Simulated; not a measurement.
**Slab bands of 2 layers of Pb on Ag(111)**

Aim: the slab bands of 2 layers of Pb on Ag(111), with their weight on the outer layers.

Method: plane-wave DFT, PBEsol, built-in PAW, in the first sound run; inputs show where later runs differ.

**1. Set-up**

The cell holds 10 atoms: 8 Ag and 2 Pb. Its edges and angles: a = 2.892 Å, b = 2.892 Å, c = 39.252 Å, α = 90.0°, β = 90.0°, γ = 60.0°. Vacuum lies along c.

**2. Relaxing the slab**

The structure is relaxed first, because levels and dipoles at a surface follow the positions of the outer atoms.

Contents of input.yaml:

```yaml
crystal:
  lattice:
    - [2.8920667351, 0.0, 0.0]
    - [1.4460333675, 2.504603262, 0.0]
    - [0.0, 0.0, 39.2522634089]
  atoms:
    - { symbol: Ag, position: [0.0, 0.0, 0.2292861409] }
    - { symbol: Ag, position: [0.3333333333, 0.3333333333, 0.2894447763] }
    - { symbol: Ag, position: [0.6666666667, 0.6666666667, 0.3496034116] }
    - { symbol: Ag, position: [0.0, 0.0, 0.409762047] }
    - { symbol: Ag, position: [0.3333333333, 0.3333333333, 0.4699206823] }
    - { symbol: Ag, position: [0.6666666667, 0.6666666667, 0.5300793177] }
    - { symbol: Ag, position: [0.0, 0.0, 0.590237953] }
    - { symbol: Ag, position: [0.3333333333, 0.3333333333, 0.6503965884] }
    - { symbol: Pb, position: [0.6666666667, 0.6666666667, 0.7105552237] }
    - { symbol: Pb, position: [0.0, 0.0, 0.7707138591] }
kpoints:
  mp_grid: { grid: [18, 18, 1] }
hamiltonian:
  xc: pbesol
scf:
  occupations: { method: fermi_dirac, width: 0.1 }
  convergence: { dr2_threshold: 1.0e-08 }
efield:
  axis: 3
  dipole_correction: true
  ramp_position: 0.97
  ramp_width: 0.06
relax:
  f_tol: 0.01
  max_steps: 60
  constraints: [{ sites: [2, 3, 4, 5] }]
output:
  write_potential: true
  write_density: true
  volumetric_format: npy
```

On the command line:

```sh
$ dft run input.yaml --threads 4 --pin off --max-ram 12288MiB --backend cpu --events-out ev --progress --plain --runs-dir out
```

Numbers of over 12 decimals in the logs are rounded to 6 here.

The log of the run:

```text
Engine: dft, x86_64-unknown-linux-gnu
Pseudopotentials: kind: paw
Pseudopotential: Ag, paw, valence charge 19, recommended cutoff 420 eV (normal), Ag.paw
Pseudopotential: Pb, paw, valence charge 14, recommended cutoff 420 eV (normal), Pb.paw
Functional definition: PBEsol
  exchange = pbesol_x
  correlation = pbesol_c
Crystal: 10 atoms, lattice volume = 284.323 Å³
Basis set: ecut = 420 eV, 5531 PW (Γ), exchange–correlation on 40×40×540 points (8 copies of the dense FFT grid, shifted against one another)
Bands: 108, of which v1, the nominal top of the filled ones, is band 90 counted from 1 (89 counted from 0)
Symmetry: 6 space group operations
Space group: P3m1 (ITA 156), of the structure as read, at distance tolerance 6.6e-5 Å
k-points: 37 of 324 (time reversal used)
Non-local potential: Ag, projectors of the file, l = 0: 3, l = 1: 2, l = 2: 2, l = 3: 1
Non-local potential: Pb, projectors of the file, l = 0: 2, l = 1: 2, l = 2: 2, l = 3: 2
PAW form: soft (Blöchl's): semilocal exchange-correlation on the pseudo side does not see the compensation charge
PAW frozen core: Ag, regenerated for the run's functional, and the local potential with it (the file was generated under x = pbe(κ = 0.804, μ = 0.219515), c = pbe(β = 0.066725))
PAW frozen core: Pb, regenerated for the run's functional, and the local potential with it (the file was generated under x = pbe(κ = 0.804, μ = 0.219515), c = pbe(β = 0.066725))
PAW one-centre angular grid: Ag, 590 points (default); XC on 64 Gauss nodes
PAW one-centre angular grid: Pb, 590 points (default); XC on 64 Gauss nodes
Initial density: superposition of atomic densities (neutral atoms: chi_scale 0, normalization atom), corrected by the library's trained network
Initial wavefunctions: pseudopotential atomic-orbital guess
Functional: x = pbesol(κ = 0.804, μ = 0.123457), c = pbesol(β = 0.046)
SCF iter   1: F=—  HF=-83683.807478 eV  |F-HF|=—  |Δ(HF+E_count)|=         —  Δρ=6.74e-3  dr2=4.06e0  ethr=1.77e-3  p=0.017 e·Å  D=1.11e-2 V/Å  ΔV_dip=-0.43 eV  dr2_dipole=3.92e0  V_vac-E_F(+/−)=3.98/4.41 eV  ⟨swp⟩=7.9  Hψ=17465  notcnv=0  defer=179
efield: sawtooth ramp at fractional position 0.9700 (set: `efield.ramp_position`, or a place that a band, a saddle search or an elastic batch's reference lends), width 0.0600; the density the first Hamiltonian is built on has a dipole p = 0.017 e·Å; the dipole correction subtracts the counter field D = 1.11e-2 V/Å, which shifts the + side's vacuum level by -0.43 eV against the − side's; the planar-averaged density in the ramp window peaks in size at 2.1e-5 e/Å³
preconditioner: auto → LDOS  [metal: Δε(μ)=0.030 eV  Ē_g=11.864 eV  σ=0.100 eV  W_gap=0.08  n_scr=48 (ndim 8)  ℏωp=23.7 eV  f_vac=0.376  D(μ)=2.88/eV (n_scr^D=16)  β→1.0]
SCF iter   2: F=—  HF=-83683.792035 eV  |F-HF|=—  |Δ(HF+E_count)|=   1.54e-2  Δρ=8.40e-3  dr2=1.84e-1  ethr=1.77e-3  p=0.048 e·Å  D=3.04e-2 V/Å  ΔV_dip=-1.19 eV  dr2_dipole=1.33e-2  V_vac-E_F(+/−)=3.44/4.63 eV  ⟨swp⟩=2.1  Hψ=5010  notcnv=0  defer=264
SCF iter   3: F=—  HF=-83683.740024 eV  |F-HF|=—  |Δ(HF+E_count)|=   5.20e-2  Δρ=8.15e-4  dr2=2.93e-3  ethr=1.02e-4  p=0.045 e·Å  D=2.88e-2 V/Å  ΔV_dip=-1.13 eV  dr2_dipole=6.61e-4  V_vac-E_F(+/−)=3.45/4.59 eV  ⟨swp⟩=2.0  Hψ=5765  notcnv=0  defer=264
SCF iter   4: F=—  HF=-83683.740033 eV  |F-HF|=—  |Δ(HF+E_count)|=   8.82e-6  Δρ=3.13e-4  dr2=3.77e-4  ethr=1.63e-6  p=0.045 e·Å  D=2.89e-2 V/Å  ΔV_dip=-1.13 eV  dr2_dipole=1.11e-4  V_vac-E_F(+/−)=3.45/4.58 eV  ⟨swp⟩=2.5  Hψ=7288  notcnv=0  defer=264
SCF iter   5: F=—  HF=-83683.739981 eV  |F-HF|=—  |Δ(HF+E_count)|=   5.19e-5  Δρ=6.87e-5  dr2=1.40e-5  ethr=2.09e-7  p=0.045 e·Å  D=2.90e-2 V/Å  ΔV_dip=-1.14 eV  dr2_dipole=6.05e-7  V_vac-E_F(+/−)=3.44/4.58 eV  ⟨swp⟩=2.6  Hψ=7223  notcnv=0  defer=264
SCF iter   6: F=—  HF=-83683.740072 eV  |F-HF|=—  |Δ(HF+E_count)|=   9.10e-5  Δρ=2.85e-5  dr2=3.75e-6  ethr=7.80e-9  p=0.046 e·Å  D=2.90e-2 V/Å  ΔV_dip=-1.14 eV  dr2_dipole=9.13e-7  V_vac-E_F(+/−)=3.44/4.58 eV  ⟨swp⟩=2.9  Hψ=7776  notcnv=0  defer=264
SCF iter   7: F=—  HF=-83683.740073 eV  |F-HF|=—  |Δ(HF+E_count)|=   7.29e-7  Δρ=8.60e-6  dr2=4.46e-7  ethr=2.09e-9  p=0.045 e·Å  D=2.89e-2 V/Å  ΔV_dip=-1.14 eV  dr2_dipole=2.45e-7  V_vac-E_F(+/−)=3.44/4.58 eV  ⟨swp⟩=2.0  Hψ=5460  notcnv=0  defer=264
SCF iter   8: F=—  HF=-83683.740073 eV  |F-HF|=—  |Δ(HF+E_count)|=   2.27e-7  Δρ=3.83e-6  dr2=7.19e-8  ethr=2.48e-10  p=0.045 e·Å  D=2.89e-2 V/Å  ΔV_dip=-1.13 eV  dr2_dipole=5.48e-9  V_vac-E_F(+/−)=3.44/4.58 eV  ⟨swp⟩=2.1  Hψ=6096  notcnv=0  defer=264
SCF iter   9: F=-83683.740073 eV  HF=-83683.740073 eV  |F-HF|=1.38e-9  |Δ(HF+E_count)|=   1.04e-8  Δρ=1.19e-6  dr2=9.37e-9  ethr=5.56e-12  p=0.045 e·Å  D=2.89e-2 V/Å  ΔV_dip=-1.13 eV  dr2_dipole=2.34e-9  V_vac-E_F(+/−)=3.44/4.58 eV  ⟨swp⟩=8.5  Hψ=29055  notcnv=0
SCF 1 converged in 9 iterations: F = -83683.740073 eV  dr2 = 9.37e-9
  greatest PAW one-centre occupation: 1.001 electrons in one spin orbital (limit 2), on the Ag atom at site 3 (counted from 0), in its partial waves of l = 0
relax step   1: F+E_penalty+E_count = -83683.74007337 eV  Δ(F+E_penalty+E_count) = +0.000e0 eV  max|allowed force component| = 4.246e0 eV/Å  Δτ_max = 0.0000 Å  (9 SCF iters, accepted)
Initial density: handed on by an earlier stage of this run
Initial wavefunctions: those handed on with the density
iter 1 solved again at ethr=3.20e-4 eV; its pass at ethr=3.10e-3 eV (dr2=5.76e-1 eV) is discarded
SCF iter   1: F=—  HF=-83684.596956 eV  |F-HF|=—  |Δ(HF+E_count)|=         —  Δρ=3.86e-3  dr2=5.94e-1  ethr=3.20e-4  p=0.045 e·Å  D=2.89e-2 V/Å  ΔV_dip=-1.13 eV  dr2_dipole=5.83e-1  V_vac-E_F(+/−)=3.49/4.62 eV  ⟨swp⟩=1.2  Hψ=17926  notcnv=0  defer=85
efield: sawtooth ramp at fractional position 0.9700 (set: `efield.ramp_position`, or a place that a band, a saddle search or an elastic batch's reference lends), width 0.0600; the density the first Hamiltonian is built on has a dipole p = 0.045 e·Å; the dipole correction subtracts the counter field D = 2.89e-2 V/Å, which shifts the + side's vacuum level by -1.13 eV against the − side's; the planar-averaged density in the ramp window peaks in size at 1.4e-6 e/Å³
preconditioner: auto → LDOS  [metal: Δε(μ)=0.029 eV  Ē_g=11.835 eV  σ=0.100 eV  W_gap=0.07  n_scr=48 (ndim 8)  ℏωp=23.7 eV  f_vac=0.372  D(μ)=3.30/eV (n_scr^D=18)  β→1.0]
SCF iter   2: F=—  HF=-83684.584426 eV  |F-HF|=—  |Δ(HF+E_count)|=   1.25e-2  Δρ=2.42e-3  dr2=3.39e-2  ethr=3.20e-4  p=0.034 e·Å  D=2.14e-2 V/Å  ΔV_dip=-0.84 eV  dr2_dipole=5.44e-4  V_vac-E_F(+/−)=3.74/4.58 eV  ⟨swp⟩=2.1  Hψ=5714  notcnv=0  defer=85
[...]
relax step   5: F+E_penalty+E_count = -83685.29119426 eV  Δ(F+E_penalty+E_count) = -1.000e-1 eV  max|allowed force component| = 3.530e-1 eV/Å  Δτ_max = 0.1948 Å  (8 SCF iters, accepted)
[...]
relax step   6: F+E_penalty+E_count = -83685.35388834 eV  Δ(F+E_penalty+E_count) = -6.269e-2 eV  max|allowed force component| = 2.190e-1 eV/Å  Δτ_max = 0.2000 Å  (9 SCF iters, accepted)
[...]
relax step   7: F+E_penalty+E_count = -83685.38842020 eV  Δ(F+E_penalty+E_count) = -3.453e-2 eV  max|allowed force component| = 1.035e-1 eV/Å  Δτ_max = 0.1948 Å  (9 SCF iters, accepted)
[...]
relax step   8: F+E_penalty+E_count = -83685.40353002 eV  Δ(F+E_penalty+E_count) = -1.511e-2 eV  max|allowed force component| = 2.571e-2 eV/Å  Δτ_max = 0.1947 Å  (9 SCF iters, accepted)
[...]
relax step   9: F+E_penalty+E_count = -83685.40493900 eV  Δ(F+E_penalty+E_count) = -1.409e-3 eV  max|allowed force component| = 1.676e-2 eV/Å  Δτ_max = 0.0725 Å  (8 SCF iters, accepted)
SCF iter   1: F=—  HF=-83685.405082 eV  |F-HF|=—  |Δ(HF+E_count)|=         —  Δρ=2.32e-4  dr2=1.20e-3  ethr=1.35e-6  p=0.023 e·Å  D=1.47e-2 V/Å  ΔV_dip=-0.58 eV  dr2_dipole=6.42e-4  V_vac-E_F(+/−)=3.97/4.54 eV  ⟨swp⟩=3.6  Hψ=10001  notcnv=0  defer=278
efield: sawtooth ramp at fractional position 0.9700 (set: `efield.ramp_position`, or a place that a band, a saddle search or an elastic batch's reference lends), width 0.0600; the density the first Hamiltonian is built on has a dipole p = 0.023 e·Å; the dipole correction subtracts the counter field D = 1.47e-2 V/Å, which shifts the + side's vacuum level by -0.58 eV against the − side's; the planar-averaged density in the ramp window peaks in size at 2.5e-6 e/Å³
preconditioner: auto → LDOS  [metal: Δε(μ)=0.061 eV  Ē_g=11.704 eV  σ=0.100 eV  W_gap=0.15  n_scr=48 (ndim 8)  ℏωp=23.7 eV  f_vac=0.341  D(μ)=3.09/eV (n_scr^D=16)  β→1.0]
SCF iter   2: F=—  HF=-83685.405036 eV  |F-HF|=—  |Δ(HF+E_count)|=   4.60e-5  Δρ=1.75e-4  dr2=1.41e-4  ethr=6.66e-7  p=0.023 e·Å  D=1.46e-2 V/Å  ΔV_dip=-0.57 eV  dr2_dipole=4.21e-6  V_vac-E_F(+/−)=3.97/4.54 eV  ⟨swp⟩=2.1  Hψ=6358  notcnv=0  defer=278
SCF iter   3: F=—  HF=-83685.405015 eV  |F-HF|=—  |Δ(HF+E_count)|=   2.09e-5  Δρ=8.68e-5  dr2=4.54e-5  ethr=7.85e-8  p=0.023 e·Å  D=1.47e-2 V/Å  ΔV_dip=-0.58 eV  dr2_dipole=4.17e-6  V_vac-E_F(+/−)=3.97/4.55 eV  ⟨swp⟩=2.0  Hψ=6788  notcnv=0  defer=278
SCF iter   4: F=—  HF=-83685.404986 eV  |F-HF|=—  |Δ(HF+E_count)|=   2.97e-5  Δρ=1.46e-5  dr2=1.56e-6  ethr=2.52e-8  p=0.023 e·Å  D=1.47e-2 V/Å  ΔV_dip=-0.58 eV  dr2_dipole=4.44e-7  V_vac-E_F(+/−)=3.97/4.54 eV  ⟨swp⟩=2.0  Hψ=5833  notcnv=0  defer=278
SCF iter   5: F=—  HF=-83685.405085 eV  |F-HF|=—  |Δ(HF+E_count)|=   9.94e-5  Δρ=9.63e-6  dr2=3.89e-7  ethr=8.67e-10  p=0.023 e·Å  D=1.47e-2 V/Å  ΔV_dip=-0.58 eV  dr2_dipole=1.05e-8  V_vac-E_F(+/−)=3.97/4.54 eV  ⟨swp⟩=2.5  Hψ=6634  notcnv=0  defer=278
SCF iter   6: F=—  HF=-83685.405085 eV  |F-HF|=—  |Δ(HF+E_count)|=   7.17e-9  Δρ=1.81e-6  dr2=2.47e-8  ethr=2.16e-10  p=0.023 e·Å  D=1.47e-2 V/Å  ΔV_dip=-0.58 eV  dr2_dipole=4.39e-10  V_vac-E_F(+/−)=3.97/4.54 eV  ⟨swp⟩=2.0  Hψ=6045  notcnv=0  defer=278
SCF iter   7: F=-83685.405085 eV  HF=-83685.405085 eV  |F-HF|=1.62e-9  |Δ(HF+E_count)|=  1.75e-10  Δρ=5.57e-7  dr2=1.09e-9  ethr=5.56e-12  p=0.023 e·Å  D=1.47e-2 V/Å  ΔV_dip=-0.58 eV  dr2_dipole=5.07e-11  V_vac-E_F(+/−)=3.97/4.54 eV  ⟨swp⟩=9.6  Hψ=26627  notcnv=0
SCF 10 converged in 7 iterations: F = -83685.405085 eV  dr2 = 1.09e-9
relax step  10: F+E_penalty+E_count = -83685.40508511 eV  Δ(F+E_penalty+E_count) = -1.461e-4 eV  max|allowed force component| = 4.921e-3 eV/Å  Δτ_max = 0.0152 Å  (7 SCF iters, accepted)
NSCF: frozen V_eff on 37 k-points
the band table was solved once a step of the walk had ended and its energy, with any forces and stress, was formed, with the checks that follow a solve (19988 applications of the Hamiltonian). They found nothing against the state; the energy, forces and stress were not computed again (output.eigenvalues in the input reference)
WARN: The output density's exchange-correlation potential varies sharply where the density is thin. Do not read a vacuum level from v_tot or v_xc, or from such a field of the output density. On a cell that repeats whose density bears no net charge and no dipole along the vacuum's axis use v_es (v_loc + v_h of the components); under efield.dipole_correction with no amplitude use v_es + v_field, which holds any externa [...]
SCF converged after 7 iterations
Free energy (F): -83685.405085 eV
Harris-Foulkes:  -83685.405085 eV  (|F-HF|=1.62e-9)
Internal energy: -83685.303687 eV  (E = F + TS)
E sigma→0 (E₀):  -83685.354386 eV
Entropy (-TS):   -0.101398 eV (-10.140 meV/atom)
Fermi energy:    9.234616 eV
Dipole field:    D = 0.014708 V/Å  (p = 0.023110 e·Å, saw-weighted, corrected)
Work function:   Φ+ = 3.9674 eV   Φ− = 4.5448 eV
Levels:          The Fermi level and band energies are counted from a zero that moves with the ramp; work functions are not
--- Per-component energies (eV) ---
  E_band       = -3235.306503
  E_kinetic    = 4808.898423
  E_local      = -457355.196135  (includes V_loc(G=0)·N_el)
  E_nonlocal   = 1364.629870
  E_hartree    = 227027.297751
  E_xc         = -1911.440808
  E_vxc        = -2145.609364  (∫ρ·V_xc dr)
  E_paw        = -51189.657729  (= ΣΔE_a)
  E_vpaw       = -3963.634479  (= ΣTr[D̂ρ^β])
  E_aug_tail   = 0.002507  (compensation charges beyond the density's cutoff)
  E_efield     = 0.000170  (sawtooth field / dipole correction)
  E_vefield    = 1.022926  (∫n·V_field dr)
  E_ewald      = 193567.456119
  E_core_change = 2.706146  (= ΣΔE_core)
  E_smearing   = -0.101398  (= −TS)
  E_closure    = 0.000000  (closes the sum)
  Σ components = -83685.405085   (vs F -83685.405085, Δ=0.00e0)
--- Forces (eV/Å), atoms counted from 1 ---
  atom   1  Ag     0.00000000     0.00000000     0.00120327
  atom   2  Ag     0.00000000     0.00000000     0.00120024
  atom   3  Ag     0.00000000     0.00000000     0.13440684
  atom   4  Ag    -0.00000000     0.00000000    -0.00154916
  atom   5  Ag    -0.00000000    -0.00000000    -0.00510119
  atom   6  Ag    -0.00000000    -0.00000000    -0.13381752
  atom   7  Ag     0.00000000     0.00000000    -0.00132131
  atom   8  Ag    -0.00000000    -0.00000000     0.00492103
  atom   9  Pb     0.00000000     0.00000000     0.00114780
  atom  10  Pb    -0.00000000    -0.00000000    -0.00109823
  max |Σ_I F_I| component: 8.24e-6 eV/Å
--- Band table (eV; the first three rows and the last of 37) ---
  k-point 0: bands = [... 86 lower, 6.1974, 6.1974, 6.2054, 6.3194, 6.3194, 6.9485, 7.9127, 9.1392, ... 14 higher]
  k-point 1: bands = [... 86 lower, 6.0313, 6.1714, 6.2013, 6.3236, 6.5340, 7.1939, 8.1599, 9.3320, ... 14 higher]
  k-point 2: bands = [... 86 lower, 6.0031, 6.2116, 6.3352, 6.3985, 6.9545, 7.6964, 8.7015, 9.8395, ... 14 higher]
  k-point 36: bands = [... 86 lower, 7.4923, 7.7581, 11.7352, 12.2963, 12.3830, 12.4138, 12.4666, 12.5900, ... 14 higher]
--- Relaxed structure (10 steps of the walk, 10 accepted, 0 SCFs on fresh bases) ---
  F+E_penalty+E_count = -83685.40508511 eV   max|allowed force component| = 4.921e-3 eV/Å
  atoms:
    - { symbol: Ag, position: [0, 2.777161951976636e-18, 0.232051] }
    - { symbol: Ag, position: [0.333333, 0.333333, 0.290798] }
    - { symbol: Ag, position: [0.666667, 0.666667, 0.3496034116] }
    - { symbol: Ag, position: [0.0, 0.0, 0.409762047] }
    - { symbol: Ag, position: [0.333333, 0.333333, 0.469921] }
    - { symbol: Ag, position: [0.666667, 0.666667, 0.5300793177] }
    - { symbol: Ag, position: [0, -1.0245126954045204e-18, 0.589218] }
    - { symbol: Ag, position: [0.333333, 0.333333, 0.648477] }
    - { symbol: Pb, position: [0.666667, 0.666667, 0.717214] }
    - { symbol: Pb, position: [0, 3.7272655957871824e-17, 0.807817] }
```

Run time: 4.2 min. Hardware: 4 threads of Intel Xeon Platinum 8375C at 2.90GHz (Ice Lake), shared host; peak memory 1.5 GiB; 15 min of CPU time.

Step by step:

| step | energy less that of the first step (eV) | largest force component (eV/Å) |
| --- | --- | --- |
| 1 | 0.0000 | 4.2459 |
| 2 | -0.8374 | 1.7883 |
| 3 | -1.2533 | 1.1209 |
| 4 | -1.4511 | 0.6490 |
| 5 | -1.5511 | 0.3530 |
| 6 | -1.6138 | 0.2190 |
| 7 | -1.6483 | 0.1035 |
| 8 | -1.6635 | 0.0257 |
| 9 | -1.6649 | 0.0168 |
| 10 | -1.6650 | 0.0049 |

The run keeps the 6 symmetry operations that it works with, so distortions that break them were not tested.

The atoms that moved most (Å):

| atom | dx | dy | dz | length |
| --- | --- | --- | --- | --- |
| Pb10 | 0.000 | 0.000 | 1.456 | 1.456 |
| Pb9 | 0.000 | 0.000 | 0.261 | 0.261 |
| Ag1 | 0.000 | 0.000 | 0.109 | 0.109 |
| Ag8 | 0.000 | 0.000 | -0.075 | 0.075 |
| Ag2 | 0.000 | 0.000 | 0.053 | 0.053 |
| Ag7 | 0.000 | 0.000 | -0.040 | 0.040 |

The relaxed structure:

```cif
data_structure
_symmetry_space_group_name_H-M 'P 1'
_symmetry_Int_Tables_number 1
_cell_length_a 2.8921
_cell_length_b 2.8921
_cell_length_c 39.2523
_cell_angle_alpha 90.000
_cell_angle_beta 90.000
_cell_angle_gamma 60.000
_cell_volume 284.32
loop_
_atom_site_label
_atom_site_type_symbol
_atom_site_fract_x
_atom_site_fract_y
_atom_site_fract_z
_atom_site_occupancy
Ag1 Ag 0.00000 0.00000 0.23205 1
Ag2 Ag 0.33333 0.33333 0.29080 1
Ag3 Ag 0.66667 0.66667 0.34960 1
Ag4 Ag 0.00000 0.00000 0.40976 1
Ag5 Ag 0.33333 0.33333 0.46992 1
Ag6 Ag 0.66667 0.66667 0.53008 1
Ag7 Ag 0.00000 0.00000 0.58922 1
Ag8 Ag 0.33333 0.33333 0.64848 1
Pb9 Pb 0.66667 0.66667 0.71721 1
Pb10 Pb 0.00000 0.00000 0.80782 1
```

This step gave:

```yaml
energy_at_zero_smearing: -83685.3544 eV
work_function_upper_face: 3.967 eV
work_function_lower_face: 4.545 eV
dipole_along_the_normal: 0.02311 e·Å
step_between_the_vacuum_levels: -0.5774 eV
```

The relaxation took 10 steps and lowered the energy by 1.7 eV; the largest force on the free atoms ends at 0.0049 eV/Å.

The work function of the upper face is 3.97 eV.

(Continued in part 2 of 3.)

[Logs are printed without paths, hosts, clocks, repeated set-up lines and the standing remarks that a program may print on its own settings, such as how far it seeks lower states.]

[Hosts, paths, dates, database ids (printed as entryN), source tags and the programs' standing remarks are cut or masked in the printed files.]

[Maps of the electrostatic potential energy from the program leave out the sawtooth potential of an applied field or a dipole correction, so their vacuum need not be flat; planar profiles and work functions include it.]
